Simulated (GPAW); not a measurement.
Records of electronic-structure calculations.

```json
{"subject": "In2STe monolayer: work function by functional and basis", "lattice_ang": [[4.146, 0.0, 0.0], [-2.073, 3.5905, 0.0], [0.0, 0.0, 23.3541]], "atoms": [["Te", 0.3333, 0.6667, 0.3854], ["In", 1.0, 0.0, 0.4495], ["In", 1.0, 1.0, 0.5701], ["S", 0.3333, 0.6667, 0.6146]], "method": "GPAW, PAW setups; slab in vacuum (and 2 further levels or steps)", "program": "GPAW 26.7.0", "settings_of_one_run": "mode pw, cutoff 400 eV, PBE, k mesh (9, 9), fermi-dirac smearing, smearing width 0.05 eV, nbands 160, dipole on, probe 6.8 Å, vac 9 Å", "cost": "10 runs, 32 min in all on 1 thread of Arm Neoverse V1, shared host (the runs of this entry)", "notes": "The levels nearest the Fermi level on the mesh lie 0.898 eV apart, so the slab is gapped there: the smearing puts the Fermi level inside the gap, and from either face the ionisation energy is the work function plus 0.47 eV. Both are Kohn-Sham levels on the mesh, and semilocal gaps are too small, so the affinity tends to come out too large and the ionisation energy too small. Work functions of a gapped slab move with the place of the Fermi level in the gap; over the runs without a planted fault the highest filled level on the mesh lies 5.65 (revPBE) to 6.09 eV (vdW-DF2) under the upper vacuum level. The relaxation of atoms and cell ran in a fully periodic cell without the dipole layer, so the atoms of this polar layer felt a small spurious field. The layer’s cell and atoms come from the relaxation; spin-orbit coupling and temperature are left out.", "results": {"work_function_upper_and_lower_face_fermi_level_placed_in_the_gap_by_the_smearing": "5.266 and 4.757 eV", "ionisation_energy_from_the_upper_face_highest_filled_level_on_the_mesh": "5.73 eV", "electron_affinity_from_the_upper_face_lowest_empty_kohn_sham_level_on_the_mesh": "4.84 eV", "dipole_along_the_normal": "-0.0421 e Å"}}
```

[Logs are printed without paths, hosts, clocks, repeated set-up lines and the standing remarks that a program may print on its own settings, such as how far it seeks lower states.]

[Hosts, paths, dates, database ids (printed as entryN), source tags and the programs' standing remarks are cut or masked in the printed files.]
